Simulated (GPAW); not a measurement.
# How the plane-wave cutoff moves the magnetism of free-standing square Fe monolayer, spacing 2.671 A, part 2 of 2

Aim: see how far moments and order energies of free-standing square Fe monolayer, spacing 2.671 A move with the plane-wave cutoff, and what each rung costs.

GPAW 26.7.0; revPBE; plane waves with GPAW's PAW setups, scalar-relativistic.

So far, largest spin moment in the augmentation sphere (μB): step 2 (rung 1 (250 eV), start ferro +) 3.04; step 5 (rung 2 (325 eV), start antiferro q=(1/2,1/2,0) +-) 2.92; step 6 (rung 3 (400 eV), start ferro +) 3.04; step 7 (rung 3 (400 eV), start antiferro q=(1/2,1/2,0) +-) 2.92; step 8 (rung 4 (500 eV), start ferro +) 3.04.

**9. Rung 4 (500 eV), start antiferro q=(1/2,1/2,0) +-**

Input file order2.py:

```python
import json
import numpy as np
from ase import Atoms
from ase.parallel import paropen, parprint
from gpaw import GPAW

atoms = Atoms(['Fe', 'Fe'],
    cell=[[5.342, 0.0, 0.0],
         [2.671, 2.671, 0.0],
         [0.0, 0.0, 14.0]],
    scaled_positions=[[0.0, 0.0, 0.5],
         [0.5, 0.0, 0.5]],
    pbc=True,
    magmoms=[2.8, -2.8])
atoms.calc = GPAW(mode={'name': 'pw', 'ecut': 500},
    xc='revPBE',
    kpts={'size': (5, 10, 1), 'gamma': True},
    occupations={'name': 'fermi-dirac', 'width': 0.05},
    convergence={'density': 1e-05, 'energy': 1e-05},
    maxiter=200,
    symmetry={'tolerance': 1e-4},
    txt='order2.txt')
e = atoms.get_potential_energy(force_consistent=True)
res = {'free_energy': e, 'energy_sigma0': atoms.get_potential_energy(), 'fermi_energy': atoms.calc.get_fermi_level()}
res['moments'] = atoms.get_magnetic_moments().tolist()
res['total'] = atoms.get_magnetic_moment()
parprint('site moments (muB):', np.round(res['moments'], 3))
parprint(f"total moment: {res['total']:.3f} muB")
parprint(f'free energy: {e:.6f} eV')
atoms.calc.write('order2.gpw')
with paropen('results.json', 'w') as f:
    json.dump(res, f)
```

On the command line:

```
OMP_NUM_THREADS=1 python3 order2.py > order2.log
```

The program printed:

```text
UserWarning: Initial realspace grid (28,20,75) inconsistent with symmetries.
UserWarning: Using symmetrized grid: (28,28,75).

site moments (muB): [ 2.921 -2.921]
total moment: -0.000 muB
free energy: -12.592964 eV

--- order2.txt ---
Input parameters:
  mode=PW(ecut=500),
  convergence={'density': 1e-05, 'energy': 1e-05},
  kpts=MonkhorstPack(size=(5, 10, 1), gamma=True),
  maxiter=200,
[...]
|          3 |        -5.100 |     1.000 |        -5.100 |     1.000 |
|          4 |        -4.915 |     1.000 |        -4.915 |     1.000 |
[...]
|         10 |        -1.569 |     0.000 |        -1.569 |     0.000 |
|         11 |        -1.550 |     0.000 |        -1.550 |     0.000 |
|         12 |         1.371 |     0.000 |         1.371 |     0.000 |
|         13 |         3.011 |     0.000 |         3.011 |     0.000 |

No gap
No difference between direct/indirect transitions


[key lines of the parts left out:]
Free energy:     -12.592964
Converged in 15 steps
dipole moment: (-25.865010, -12.932492, -0.000137)  # |e|*Ang
Fermi level: -2.238
```

Run time: 43 s. Hardware: 1 MPI rank of AMD EPYC 9R14 (Zen 4), shared host; peak memory 0.33 GiB.

Numbers from this step:

- magnetization: 0 μB
- final state: antiferromagnetic
- largest moment: 2.921 μB

This start lies +282.7 meV a seeded atom from the first, a change of +1.0 meV since rung 3; its largest moment is 2.92 μB.

**10. Rung 5 (650 eV), start ferro +**

Input file order1.py:

```python
import json
import numpy as np
from ase import Atoms
from ase.parallel import paropen, parprint
from gpaw import GPAW

atoms = Atoms(['Fe'],
    cell=[[2.671, 0.0, 0.0],
         [0.0, 2.671, 0.0],
         [0.0, 0.0, 14.0]],
    scaled_positions=[[0.0, 0.0, 0.5]],
    pbc=True,
    magmoms=[2.8])
atoms.calc = GPAW(mode={'name': 'pw', 'ecut': 650},
    xc='revPBE',
    kpts={'size': (10, 10, 1), 'gamma': True},
    occupations={'name': 'fermi-dirac', 'width': 0.05},
    convergence={'density': 1e-05, 'energy': 1e-05},
    maxiter=200,
    symmetry={'tolerance': 1e-4},
    txt='order1.txt')
e = atoms.get_potential_energy(force_consistent=True)
res = {'free_energy': e, 'energy_sigma0': atoms.get_potential_energy(), 'fermi_energy': atoms.calc.get_fermi_level()}
res['moments'] = atoms.get_magnetic_moments().tolist()
res['total'] = atoms.get_magnetic_moment()
parprint('site moments (muB):', np.round(res['moments'], 3))
parprint(f"total moment: {res['total']:.3f} muB")
parprint(f'free energy: {e:.6f} eV')
atoms.calc.write('order1.gpw')
with paropen('results.json', 'w') as f:
    json.dump(res, f)
```

On the command line:

```
OMP_NUM_THREADS=1 python3 order1.py > order1.log
```

The program printed:

```text
site moments (muB): [3.045]
total moment: 3.220 muB
free energy: -6.590208 eV

--- order1.txt ---
Input parameters:
  mode=PW(ecut=650),
  convergence={'density': 1e-05, 'energy': 1e-05},
  kpts=MonkhorstPack(size=(10, 10, 1), gamma=True),
  maxiter=200,
  occupations=Occupations(name='fermi-dirac', width=0.05),
  symmetry=Symmetry(tolerance=0.0001),
  xc=XC(name='revPBE')

Diagonalizing LCAO Hamiltonian
[...]
|          3 |        -4.078 |     1.000 |        -1.491 |     0.000 |
|          4 |        -4.078 |     1.000 |        -1.074 |     0.000 |
|          5 |        -3.654 |     1.000 |        -1.074 |     0.000 |
|          6 |        -1.839 |     0.002 |        -0.062 |     0.000 |
|          7 |         1.317 |     0.000 |         1.411 |     0.000 |
|          8 |         2.393 |     0.000 |         2.406 |     0.000 |

No gap
No difference between direct/indirect transitions


[key lines of the parts left out:]
Free energy:      -6.590208
Converged in 13 steps
dipole moment: (-6.444573, -6.444573, -0.000069)  # |e|*Ang
Fermi level: -2.149
```

Run time: 11 s. Hardware: 1 MPI rank; peak memory 0.22 GiB.

This step gave:

```
magnetization  : 3.220 μB
final state    : ferromagnetic
largest moment : 3.045 μB
```

The largest moment is that of rung 4, at 1.2 times its CPU time.

**11. Rung 5 (650 eV), start antiferro q=(1/2,1/2,0) +-**

order2.py is the script of step 9 with these lines changed:

```diff
@@ -14,3 +14,3 @@
     magmoms=[2.8, -2.8])
-atoms.calc = GPAW(mode={'name': 'pw', 'ecut': 500},
+atoms.calc = GPAW(mode={'name': 'pw', 'ecut': 650},
     xc='revPBE',
```

On the command line:

```
OMP_NUM_THREADS=1 python3 order2.py > order2.log
```

The program printed:

```text
UserWarning: Initial realspace grid (32,24,84) inconsistent with symmetries.
UserWarning: Using symmetrized grid: (32,32,84).

site moments (muB): [ 2.921 -2.921]
total moment: -0.000 muB
free energy: -12.615036 eV

--- order2.txt ---
Input parameters:
  mode=PW(ecut=650),
  convergence={'density': 1e-05, 'energy': 1e-05},
  kpts=MonkhorstPack(size=(5, 10, 1), gamma=True),
  maxiter=200,
[...]
|          3 |        -5.100 |     1.000 |        -5.100 |     1.000 |
|          4 |        -4.915 |     1.000 |        -4.915 |     1.000 |
[...]
|         10 |        -1.569 |     0.000 |        -1.569 |     0.000 |
|         11 |        -1.549 |     0.000 |        -1.549 |     0.000 |
|         12 |         1.379 |     0.000 |         1.379 |     0.000 |
|         13 |         3.011 |     0.000 |         3.010 |     0.000 |

No gap
No difference between direct/indirect transitions


[key lines of the parts left out:]
Free energy:     -12.615036
Converged in 15 steps
dipole moment: (-25.863782, -12.931879, -0.000137)  # |e|*Ang
Fermi level: -2.238
```

Wall time 50 s (1 MPI rank); peak memory 0.43 GiB.

This step gave:

```yaml
magnetization: 0 μB
final_state: antiferromagnetic
largest_moment: 2.921 μB
```

This start lies +282.7 meV a seeded atom from the first, a change of +0.0 meV since rung 4; its largest moment is 2.92 μB.

**12. Rung 6 (800 eV), start ferro +**

order1.py is the script of step 10 with these lines changed:

```diff
@@ -13,3 +13,3 @@
     magmoms=[2.8])
-atoms.calc = GPAW(mode={'name': 'pw', 'ecut': 650},
+atoms.calc = GPAW(mode={'name': 'pw', 'ecut': 800},
     xc='revPBE',
```

On the command line:

```
OMP_NUM_THREADS=1 python3 order1.py > order1.log
```

The program printed:

```text
site moments (muB): [3.046]
total moment: 3.220 muB
free energy: -6.612105 eV

--- order1.txt ---
Input parameters:
  mode=PW(ecut=800),
  convergence={'density': 1e-05, 'energy': 1e-05},
  kpts=MonkhorstPack(size=(10, 10, 1), gamma=True),
  maxiter=200,
  occupations=Occupations(name='fermi-dirac', width=0.05),
  symmetry=Symmetry(tolerance=0.0001),
  xc=XC(name='revPBE')

Diagonalizing LCAO Hamiltonian
[...]
|          3 |        -4.078 |     1.000 |        -1.491 |     0.000 |
|          4 |        -4.078 |     1.000 |        -1.075 |     0.000 |
|          5 |        -3.655 |     1.000 |        -1.075 |     0.000 |
|          6 |        -1.839 |     0.002 |        -0.063 |     0.000 |
|          7 |         1.324 |     0.000 |         1.416 |     0.000 |
|          8 |         2.385 |     0.000 |         2.396 |     0.000 |

No gap
No difference between direct/indirect transitions


[key lines of the parts left out:]
Free energy:      -6.612105
Converged in 13 steps
dipole moment: (-6.445115, -6.445115, -0.000069)  # |e|*Ang
Fermi level: -2.148
```

Wall time 19 s (1 MPI rank); peak memory 0.26 GiB.

Numbers from this step:

```
magnetization  : 3.220 μB
final state    : ferromagnetic
largest moment : 3.046 μB
```

The largest moment is that of rung 5, at 1.7 times its CPU time.

**13. Rung 6 (800 eV), start antiferro q=(1/2,1/2,0) +-**

order2.py is the script of step 11 with these lines changed:

```diff
@@ -14,3 +14,3 @@
     magmoms=[2.8, -2.8])
-atoms.calc = GPAW(mode={'name': 'pw', 'ecut': 650},
+atoms.calc = GPAW(mode={'name': 'pw', 'ecut': 800},
     xc='revPBE',
```

On the command line:

```
OMP_NUM_THREADS=1 python3 order2.py > order2.log
```

The program printed:

```text
UserWarning: Initial realspace grid (35,25,96) inconsistent with symmetries.
UserWarning: Using symmetrized grid: (35,35,96).

site moments (muB): [ 2.922 -2.922]
total moment: -0.000 muB
free energy: -12.658501 eV

--- order2.txt ---
Input parameters:
  mode=PW(ecut=800),
  convergence={'density': 1e-05, 'energy': 1e-05},
  kpts=MonkhorstPack(size=(5, 10, 1), gamma=True),
  maxiter=200,
[...]
|          3 |        -5.098 |     1.000 |        -5.098 |     1.000 |
|          4 |        -4.914 |     1.000 |        -4.914 |     1.000 |
[...]
|         10 |        -1.570 |     0.000 |        -1.570 |     0.000 |
|         11 |        -1.549 |     0.000 |        -1.549 |     0.000 |
|         12 |         1.381 |     0.000 |         1.381 |     0.000 |
|         13 |         3.012 |     0.000 |         3.012 |     0.000 |

No gap
No difference between direct/indirect transitions


[key lines of the parts left out:]
Free energy:     -12.658501
Converged in 15 steps
dipole moment: (-25.865806, -12.932890, -0.000137)  # |e|*Ang
Fermi level: -2.238
```

The job ended after 86 s (1 MPI rank; peak memory 0.54 GiB).

Read from the output:

| Quantity | Value |
| --- | --- |
| magnetization | 0 μB |
| final state | antiferromagnetic |
| largest moment | 2.922 μB |

This start lies +282.9 meV a seeded atom from the first, a change of +0.2 meV since rung 5; its largest moment is 2.92 μB.

**14. The rungs together**

Ladder, by row:

| rung | cutoff (eV) | state from the first start | state from the second start | second less first (meV a seeded atom) | moment, first (μB) | moment, second (μB) | CPU time (s) |
| --- | --- | --- | --- | --- | --- | --- | --- |
| 1 | 250 | ferromagnetic | antiferromagnetic | 278.3 | 3.036 | 2.917 | 32.74 |
| 2 | 325 | ferromagnetic | antiferromagnetic | 279.5 | 3.037 | 2.917 | 33.18 |
| 3 | 400 | ferromagnetic | antiferromagnetic | 281.6 | 3.042 | 2.919 | 36.73 |
| 4 | 500 | ferromagnetic | antiferromagnetic | 282.7 | 3.044 | 2.921 | 51.48 |
| 5 | 650 | ferromagnetic | antiferromagnetic | 282.7 | 3.045 | 2.921 | 60.64 |
| 6 | 800 | ferromagnetic | antiferromagnetic | 282.9 | 3.046 | 2.922 | 104.1 |

**15. Summary of results**

```json
{"range of the moment in the table, first start": "3.04 to 3.05 μB", "range of CPU time": "33 s to 1.7 min", "range of the energy difference": "278 to 283 meV a seeded atom", "first rung from which all stay within 14 meV of the last": "1"}
```

From rung 1 on the result stays within 4.5 meV of the last rung, inside the margin of 14 meV set for it, at 31 % of the last rung's cost. The first start ends lower on every rung of the table; whether functional and cell give the true order is another question.

[Logs and program files are shortened in this print: banners, set-up blocks, solver, clock and traceback lines can be left out without a mark of their own.]

[Logs are printed without paths, hosts, clocks, repeated set-up lines and the standing remarks that a program may print on its own settings, such as how far it seeks lower states.]

[Hosts, paths, dates, database ids (printed as entryN), source tags and the programs' standing remarks are cut or masked in the printed files.]

[Where a cell is said to come from a database of computed structures, the database is the Materials Project.]
